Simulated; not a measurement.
# How the smearing shapes the phonons of Ag-Pt-Ag stack of (100) layers

Does Ag-Pt-Ag stack of (100) layers have a Kohn anomaly or a soft branch that a wide smearing hides? The first relaxation steps of the session are not shown, so no cell shown is the starting entry, unless a step says so.

Main program and level: unnamed code; DFT LDA, scalar-relativistic, plane waves, PAW; PAW set soft_1.

## Step 1: The cell after earlier relaxation steps

The cell holds 3 atoms: 2 Ag and 1 Pt. Its edges and angles: a = 2.693 Å, b = 2.693 Å, c = 31.640 Å, α = 90.0°, β = 90.0°, γ = 90.0°. Vacuum lies along c.

## Step 2: Tight relaxation

Phonons are second derivatives about the minimum, so the remaining forces must be small: the thresholds are tightened. Earlier relaxation steps are not shown.

input.yaml reads:

```yaml
crystal:
  lattice:
    - [2.6927390438, 0.0, 0.0]
    - [0.0, 2.6927390438, 0.0]
    - [0.0, 0.0, 31.6399998672]
  atoms:
    - { symbol: Ag, position: [0.0, 0.0, 0.1706331316] }
    - { symbol: Pt, position: [0.5, 0.5, 0.2357774978] }
    - { symbol: Ag, position: [0.0, 0.0, 0.300921864] }
  periodic: [true, true, false]
kpoints:
  mp_grid: { grid: [12, 12, 1] }
hamiltonian:
  xc: lda
  pseudopotentials: { kind: paw, paw: { folder: soft_1 }, xc_functional: pbe }
scf:
  occupations: { method: methfessel_paxton, width: 0.2 }
output:
  forces: true
  stress: true
  eigenvalues: true
  write_density: true
  write_potential: true
  elf: true
  volumetric_format: npy
relax:
  adjacent_minimum: "off"
  f_tol: 0.001
  max_steps: 60
  cell: { stress_2d_tol: 0.002 }
```

Command:

```sh
$ dft run input.yaml --threads 4 --pin off --max-ram 12288MiB --backend cpu --events-out ev --progress --plain --runs-dir out
```

Numbers of over 12 decimals in the logs are rounded to 6 here.

What it wrote:

```text
[the first part of the log is left out]
  E_vpaw       = -1329.945782  (= ΣTr[D̂ρ^β])
  E_aug_tail   = 0.001792  (compensation charges beyond the density's cutoff)
  E_ewald      = 107360.510590
  E_core_change = 1.913524  (= ΣΔE_core)
  E_smearing   = -0.002017  (= −TS)
  E_closure    = -0.000000  (closes the sum)
  Σ components = -27161.361159   (vs F -27161.361159, Δ=0.00e0)
--- Forces (eV/Å), atoms counted from 1 ---
  atom   1  Ag     0.00000000     0.00000000     0.00003864
  atom   2  Pt    -0.00000000     0.00000000     0.00000000
  atom   3  Ag     0.00000000     0.00000000    -0.00003864
  max |Σ_I F_I| component: 1.32e-23 eV/Å
--- 2D stress c σ (N/m, compression-positive) ---
       -0.001304       0.000000       0.000000
        0.000000      -0.001304       0.000000
        0.000000       0.000000       0.000000
  P = ½ c Tr σ = -0.0013 N/m
--- Band table (eV; the first three rows and the last of 28) ---
  k-point 0: bands = ["-103.0645", "-96.4643", "-96.4643", "-59.9681", "-59.9643", "-59.9268", "-59.9268", "-59.9264", "-59.9264", "-57.0613", "-57.0005", "-57.0005", "-13.4742", "-11.3783", "-11.2369", "-11.1298", "-10.8480", "-9.7553", "-8.7045", "-8.6571", "-8.6571", "-8.2886", "-8.2886", "-8.1134", "-7.7025", "-7.6684", "-5.7472", "-5.6608", "-5.6608", "-4.9406", "-3.9244", "-0.2417 (-0.2610°)", "-0.0270", "0.8345"]
  k-point 1: bands = ["-103.0634", "-96.4633", "-96.4632", "-59.9667", "-59.9633", "-59.9397", "-59.9395", "-59.9258", "-59.9254", "-57.0592", "-57.0236", "-56.9986", "-13.2980", "-11.2765", "-11.1131", "-11.0168", "-10.7390", "-9.6657", "-8.8979", "-8.6333", "-8.6224", "-8.4566", "-8.2949", "-8.0496", "-7.7778", "-7.7592", "-5.9739", "-5.6403", "-5.4959", "-5.0728", "-3.3898", "-0.1048 (-0.1234°)", "0.1306", "0.9713"]
  k-point 2: bands = ["-103.0603", "-96.4604", "-96.4604", "-59.9756", "-59.9749", "-59.9623", "-59.9605", "-59.9229", "-59.9226", "-57.0864", "-57.0535", "-56.9936", "-12.8245", "-11.1120", "-10.9134", "-10.6581", "-10.2210", "-9.4254", "-9.1814", "-8.8030", "-8.7471", "-8.5755", "-8.3179", "-7.9815", "-7.9776", "-7.8526", "-6.3049", "-5.5987", "-5.4056", "-4.8804", "-2.3583", "0.3032 (0.2869°)", "0.6004", "1.3799"]
  k-point 27: bands = ["-103.0313", "-96.4333", "-96.4333", "-60.0993", "-60.0993", "-60.0982", "-60.0982", "-59.9292", "-59.9287", "-57.3050", "-57.3050", "-57.0006", "-11.3196", "-11.1634", "-10.8394", "-10.8109", "-10.8109", "-9.7368", "-9.7368", "-8.2759", "-7.3836", "-7.0664", "-7.0664", "-6.8198", "-6.8195", "-5.8082", "-3.5448", "-1.2455", "-1.2455", "2.0200", "2.0200", "3.7862", "3.9551", "4.6816"]
  ° read free of the cell's end (the report's vacuum.weakly_bound_levels)
--- Relaxed structure (4 steps of the walk, 4 accepted, 1 SCFs on fresh bases) ---
  F+E_penalty+E_count = -27161.36115923 eV   max|allowed force component| = 3.864e-5 eV/Å   (the final SCF, on the basis selected at the relaxed cell)
  cell:  # Å, volume = 230.2250 Å³
    - [2.697479, 0.0, 0.0]
    - [0.0, 2.697479, 0.0]
    - [0.0, 0.0, 31.6399998672]
  atoms:
    - { symbol: Ag, position: [0, 0, 0.170949] }
    - { symbol: Pt, position: [0.5, 0.5, 0.2357774978] }
    - { symbol: Ag, position: [0, 0, 0.300606] }
```

Wall time 28 s (4 threads of Arm Neoverse V1, shared host); peak memory 0.62 GiB; 1.7 min of CPU time.

Step by step:

```csv
step,energy less that of the first step (eV),largest force component (eV/Å),volume (Å³)
1,0.0000,0.0314,229.42
2,-0.0002,0.0247,229.88
3,-0.0003,0.0053,230.49
4,-0.0003,0.0000,230.23
5,-0.0004,0.0000,230.23
```

The log counts 1 steps on a newly chosen plane-wave basis, not all of them marked here; energy and pressure can jump at such steps.

```csv
cell as run,before,after,change
a (Å),2.693,2.697,+0.2 %
b (Å),2.693,2.697,+0.2 %
```

Final coordinates:

```xyz
3
Lattice="2.6975 0.0000 0.0000 0.0000 2.6975 0.0000 0.0000 0.0000 31.6400" Properties=species:S:1:pos:R:3
Ag    0.0000    0.0000    5.4088
Pt    1.3487    1.3487    7.4600
Ag    0.0000    0.0000    9.5112
```

Numbers from this step:

```
metallic on mesh  : yes
gap on the k-mesh : 0 eV
```

Valence density in the ca plane at fractional y = 0.000, with atoms of Ag within 0.2 Å of it. It is the smooth field of the valence electrons, not physical close to the nuclei.

Values in e/Å³, 5 rows by 16 columns, each cell a mean:
```
 0  0  0  0  1 10  1  0  1 10  2  0  0  0  0  0
 0  0  0  0  0  1  0  0  0  1  0  0  0  0  0  0
 0  0  0  0  0  0  0  0  0  0  0  0  0  0  0  0
 0  0  0  0  0  3  1  0  0  3  1  0  0  0  0  0
 0  0  0  0  1 14  2  0  1 14  3  0  0  0  0  0
```
Columns run along c (16.0 Å, from fractional 0.00 to 0.51 of the cell), rows up along a (2.7 Å). Atoms in or near the plane, at fractional coordinates: Ag at (0.17, 0.00), Ag at (0.30, 0.00).

ELF in the ca plane at fractional y = 0.000, with atoms of Ag within 0.2 Å of it. It is the smooth field of the valence electrons, not physical close to the nuclei.

Ten even steps from '0' (0.00) to '9' (0.82), each cell a mean:
```
00000000001235786421111246875311000000000000
00000000001124554222222235553211000000000000
00000000001122332223332222332211000000000000
00000000001122222223333222222211000000000000
00000000001122222223333222222211000000000000
00000000001123443222222224443211000000000000
00000000001235675322222246764211000000000000
00000000001235896421111247975311000000000000
```
Columns run along c (16.0 Å, from fractional 0.00 to 0.51 of the cell), rows up along a (2.7 Å). Atoms in or near the plane, at fractional coordinates: Ag at (0.17, 0.00), Ag at (0.30, 0.00).

Electrostatic potential energy in the ca plane at fractional y = 0.000, with atoms of Ag within 0.2 Å of it. With pseudopotentials it is smooth inside the atoms' cores, unlike the true potential.

Values in eV, 5 rows by 16 columns, each cell a mean:
```
  0   0   0  -1 -14 -28 -16  -2 -10 -28 -19  -1   0   0   0   0
  0   0   0   0  -5 -19  -6  -4  -5 -19  -8  -1   0   0   0   0
  0   0   0   0  -2  -8  -4  -6  -4  -7  -3   0   0   0   0   0
  0   0   0   0  -8 -27 -10  -4  -6 -27 -12  -1   0   0   0   0
  0   0   0  -1 -15 -22 -18  -2 -11 -23 -21  -1   0   0   0   0
```
Columns run along c (16.0 Å, from fractional 0.00 to 0.51 of the cell; values clipped at the 3rd and 97th percentile), rows up along a (2.7 Å). Atoms in or near the plane, at fractional coordinates: Ag at (0.17, 0.00), Ag at (0.30, 0.00).

## Step 3: Wavevectors along a line: Fermi–Dirac smearing of 0.1 eV

The smearing blurs the Fermi surface that screens the phonons; a Fermi–Dirac width is an electronic temperature.

input.yaml reads:

```yaml
crystal:
  lattice:
    - [2.6974786308, 0.0, 0.0]
    - [0.0, 2.6974786308, 0.0]
    - [0.0, 0.0, 31.6399998672]
  atoms:
    - { symbol: Ag, position: [0.0, 0.0, 0.1709489781] }
    - { symbol: Pt, position: [0.5, 0.5, 0.2357774978] }
    - { symbol: Ag, position: [0.0, 0.0, 0.3006060175] }
  periodic: [true, true, false]
kpoints:
  mp_grid: { grid: [16, 16, 1] }
hamiltonian:
  xc: lda
  pseudopotentials: { kind: paw, paw: { folder: soft_1 }, xc_functional: pbe }
scf:
  occupations: { method: fermi_dirac, width: 0.1 }
output:
  eigenvalues: true
phonons:
  method: dfpt
  qpoints:
    - [0, 0, 0]
    - [0.0, 0.0625, 0.0]
    - [0.0, 0.1875, 0.0]
    - [0.0, 0.3125, 0.0]
    - [0.0, 0.4375, 0.0]
```

What it wrote:

```text
Warning: crystal.symmetry: narrowed to the stabiliser of the run's FFT grids — unitary ops 16 → 8. A phonons.method: dfpt run fills in the rows of the dynamical matrix that it does not solve by its symmetry operations, which is exact only for operations that map its FFT grids onto themselves: filled in by any other, the frequencies could depend on the order in which like atoms are typed, or, by more than the grids' own error, on where the crystal sits among the grids' points. Excluded: 8 operations. The run can therefore solve more perturbations, solve them on more k-points, or both, and cost more. [rest of the remark cut]
[...]
Crystal: 3 atoms, lattice volume = 230.225 Å³
Basis set: ecut = 420 eV, 4565 PW (Γ), exchange–correlation on 40×40×432 points (8 copies of the dense FFT grid, shifted against one another)
Bands: 34, of which v1, the nominal top of the filled ones, is band 28 counted from 1 (27 counted from 0)
Symmetry: 16 space group operations
k-points: 45 of 256 (irreducible under 8 space group operations)
[...]
SCF iter   1: F=—  HF=-27162.388151 eV  |F-HF|=—  |Δ(HF+E_count)|=         —  Δρ=3.62e-2  dr2=3.78e0  ethr=3.10e-3  ⟨swp⟩=16.1  Hψ=11747  notcnv=0  defer=1
[...]
SCF iter  12: F=-27161.362792 eV  HF=-27161.362792 eV  |F-HF|=1.93e-10  |Δ(HF+E_count)|=  2.00e-10  Δρ=3.84e-8  dr2=2.76e-12  ethr=1.00e-12  ⟨swp⟩=19.4  Hψ=12394  notcnv=0
SCF 1 converged in 12 iterations: F = -27161.362792 eV  dr2 = 2.76e-12
[...]
NSCF: frozen V_eff on 45 k-points
[...]
DFPT response loops at q = (0, 0, 0) (fractional): preconditioner auto → none (partly filled bands, converged f_vac=0.751); β = 0.50; Broyden in place of MSR1
[...]
SCF converged after 12 iterations
Free energy (F): -27161.362792 eV
[...]
Internal energy: -27161.311686 eV  (E = F + TS)
E sigma→0 (E₀):  -27161.337239 eV
Entropy (-TS):   -0.051106 eV (-17.035 meV/atom)
Fermi energy:    -5.063346 eV
[...]
--- Band table (eV; the first three rows and the last of 45) ---
  k-point 0: bands = [... 24 lower, -7.7389, -7.7051, -5.7723, -5.6862, -5.6862, -4.9490, -3.9500, -0.2541 (-0.2715°), ... 2 higher]
  k-point 1: bands = [... 24 lower, -7.7819, -7.7573, -5.8879, -5.6741, -5.6269, -5.0250, -3.6247, -0.1771 (-0.1942°), ... 2 higher]
  k-point 2: bands = [... 24 lower, -7.9021, -7.8971, -6.2009, -5.6453, -5.2460, -5.2313, -2.9254, 0.0530 (0.0370°), ... 2 higher]
  k-point 44: bands = [... 24 lower, -6.8550, -5.8329, -3.5570, -1.2758, -1.2758, 1.9880, 1.9880, 3.7627, ... 2 higher]
  ° read free of the cell's end (the report's vacuum.weakly_bound_levels)
--- Phonons (Γ-DFPT): 6 representative perturbations + reference (Σ response iterations 32) ---
  ASR residual: 4.034e-4 → 0.000e0 eV/Å²; symmetrization residual: 2.114e-5 eV/Å²
  The last average, over the group as it would stand without the narrowing to the FFT grids, took up to 5.773e-6 eV/Å² of the zone centre's force constants
  ASR residual per site (eV/Å²): 6.21e-5 4.03e-4 5.52e-5
  Γ frequencies (cm⁻¹): 0.00 0.00 0.00 67.27 67.27 98.81 98.81 121.53 169.54
  non-analytic LO–TO correction: not included (Born effective charges unavailable; polar crystals: no LO–TO splitting at Γ)
--- Phonons (arbitrary-q DFPT): 5 explicit q-points ---
  q = [0, 0, 0] (of the zone-centre solve; hermiticity 3.90e-6, symmetrization 5.61e-12, taken by the last average 5.33e-7): -0.00 0.00 0.00 67.27 67.27 98.81 98.81 121.53 169.54
  q = [0, 0.0625, 0] (9 solved perturbations on 144 of 256 k-point pairs; hermiticity 1.78e-6, symmetrization 5.54e-10, taken by the last average 5.35e-7): 6.45 7.30 31.01 66.78 76.44 98.17 102.30 124.43 168.83
[...]
sum rule: each row above includes the acoustic sum rule's correction from the zone centre's row sums; it moved no ω² by more than (0.75 cm⁻¹)²
```

The job ended after 21 min (4 threads; peak memory 2.3 GiB; 83 min of CPU time).

In the SCF lines HF is the Harris–Foulkes energy and dr2 the Hartree energy of the density residual, in eV; the loop may stop once dr2 is under the threshold and the program's other checks hold. Hψ counts applications of the Hamiltonian.

Each wavevector solved by linear response. Frequency against |q| along the line; 7 of 9 lines:

```csv
|q| along the line (Å⁻¹),mode 1 (cm⁻¹),mode 2 (cm⁻¹),mode 3 (cm⁻¹),mode 4 (cm⁻¹),mode 5 (cm⁻¹),mode 6 (cm⁻¹),mode 7 (cm⁻¹)
0.000,0,0,0,67.3,67.3,98.8,98.8
0.146,6.45,7.3,31.0,66.8,76.4,98.2,102
0.437,22.5,34.5,62.9,70.3,93.8,116,127
0.728,36.4,56.0,63.0,77.0,85.4,128,164
1.019,48.7,50.7,76.6,78.3,83.7,116,184
```

## Step 4: Wavevectors along a line: Fermi–Dirac smearing of 0.25 eV

Each wavevector is solved by itself, so no interpolation smooths a dip of the branch.

input.yaml, as its differences from that of step 3:

```diff
@@ -16,3 +16,3 @@
 scf:
-  occupations: { method: fermi_dirac, width: 0.1 }
+  occupations: { method: fermi_dirac, width: 0.25 }
 output:
```

Wider smearing eases the sum over k-points of a metal but moves the result away from its zero-temperature value.

What it wrote:

```text
[...]
band count auto-derived: 38 (N_el = 56.0; filled up to band 28; 34 by the electrons, moments and atoms)
[...]
Crystal: 3 atoms, lattice volume = 230.225 Å³
Basis set: ecut = 420 eV, 4565 PW (Γ), exchange–correlation on 40×40×432 points (8 copies of the dense FFT grid, shifted against one another)
Bands: 38, of which v1, the nominal top of the filled ones, is band 28 counted from 1 (27 counted from 0)
Symmetry: 16 space group operations
k-points: 45 of 256 (irreducible under 8 space group operations)
[...]
SCF iter   1: F=—  HF=-27162.528099 eV  |F-HF|=—  |Δ(HF+E_count)|=         —  Δρ=3.64e-2  dr2=3.68e0  ethr=3.10e-3  ⟨swp⟩=16.4  Hψ=13821  notcnv=0  defer=17
[...]
SCF iter  12: F=-27161.496838 eV  HF=-27161.496838 eV  |F-HF|=5.09e-11  |Δ(HF+E_count)|=  3.49e-10  Δρ=2.43e-8  dr2=2.55e-12  ethr=1.00e-12  ⟨swp⟩=21.8  Hψ=15369  notcnv=0
SCF 1 converged in 12 iterations: F = -27161.496838 eV  dr2 = 2.55e-12
[...]
SCF converged after 12 iterations
Free energy (F): -27161.496838 eV
[...]
Internal energy: -27161.170862 eV  (E = F + TS)
E sigma→0 (E₀):  -27161.333850 eV
Entropy (-TS):   -0.325976 eV (-108.659 meV/atom)
Fermi energy:    -5.054713 eV
[...]
--- Band table (eV; the first three rows and the last of 45) ---
  k-point 0: bands = [... 24 lower, -7.7628, -7.7280, -5.8021, -5.7714, -5.7714, -5.0395, -3.9748, -0.2616 (-0.2786°), ... 6 higher]
  k-point 1: bands = [... 24 lower, -7.8057, -7.7803, -5.9664, -5.7593, -5.6569, -5.1150, -3.6544, -0.1847 (-0.2013°), ... 6 higher]
  k-point 2: bands = [... 24 lower, -7.9257, -7.9203, -6.2700, -5.7307, -5.3200, -5.2763, -2.9584, 0.0451 (0.0296°), ... 6 higher]
  k-point 44: bands = [... 24 lower, -6.8769, -5.9154, -3.6415, -1.3136, -1.3136, 1.9607, 1.9607, 3.6926, ... 6 higher]
  ° read free of the cell's end (the report's vacuum.weakly_bound_levels)
[...]
ASR residual: 9.501e-4 → 0.000e0 eV/Å²; symmetrization residual: 1.483e-5 eV/Å²
[...]
ASR residual per site (eV/Å²): 5.75e-5 9.50e-4 5.84e-5
  Γ frequencies (cm⁻¹): 0.00 0.00 0.00 67.16 67.16 98.46 98.46 121.49 168.45
[...]
--- Phonons (arbitrary-q DFPT): 5 explicit q-points ---
[...]
```

It took 22 min on 4 threads; peak memory 2.6 GiB; 87 min of CPU time.

Each wavevector solved by linear response. Table of frequency by |q| along the line; 7 of 9 lines:

```csv
|q| along the line (Å⁻¹),mode 1 (cm⁻¹),mode 2 (cm⁻¹),mode 3 (cm⁻¹),mode 4 (cm⁻¹),mode 5 (cm⁻¹),mode 6 (cm⁻¹),mode 7 (cm⁻¹)
0.000,0,0,0,67.2,67.2,98.5,98.5
0.146,6.27,7.18,31.1,66.6,76.3,97.8,102
0.437,22.1,34.6,62.5,70.3,93.4,115,127
0.728,36.8,55.9,63.1,76.1,85.6,127,164
1.019,48.7,50.7,76.2,77.7,85.2,115,184
```

Against step 3 (now smearing width 0.25 eV), the free energy moves by -44.7 meV an atom.

## Step 5: Smearing and the soft branch

Lowest frequency against |q| along the line:

```csv
|q| along the line (Å⁻¹),"fermi dirac 0.1 eV, k 16x16x1 (cm⁻¹)","fermi dirac 0.25 eV, k 16x16x1 (cm⁻¹)"
0.000,0,0
0.146,6.45,6.27
0.437,22.5,22.1
0.728,36.4,36.8
1.019,48.7,48.7
```

## Step 6: Summary of results

- phonon run of the rows without a label of their own: LDA, k 16×16×1
- lowest branch at the last solved point, Fermi–Dirac 0.1 eV: 48.7 cm⁻¹ at |q| = 1.02 Å⁻¹
- lowest branch at the last solved point, Fermi–Dirac 0.25 eV: 48.7 cm⁻¹ at |q| = 1.02 Å⁻¹

What this shows: No branch softens by more than 4 % of the top frequency as the smearing narrows, so no anomaly that hangs on the smearing shows at these points. The line holds 5 wavevectors, so a narrow dip between them would be missed. Between Fermi–Dirac 0.25 eV and Fermi–Dirac 0.1 eV the largest change, with modes counted by rank of frequency, is in mode 5 at |q| = 1.02 Å⁻¹, from 85.2 to 83.7 cm⁻¹; the branches hardly feel the smearing. Where branches cross, a count by rank can hide a softening. At the narrowest width the k mesh may not resolve the Fermi surface, so part of the change can be mesh noise. Spin–orbit coupling, left out here, matters for Pt. The PAW files were made for PBE; under other functionals the run regenerates their frozen core. The structure was built by hand as an ordered model, and its stability against other phases was not tested.

[Logs are printed without paths, hosts, clocks, repeated set-up lines and the standing remarks that a program may print on its own settings, such as how far it seeks lower states.]

[Hosts, paths, dates, database ids (printed as entryN), source tags and the programs' standing remarks are cut or masked in the printed files.]
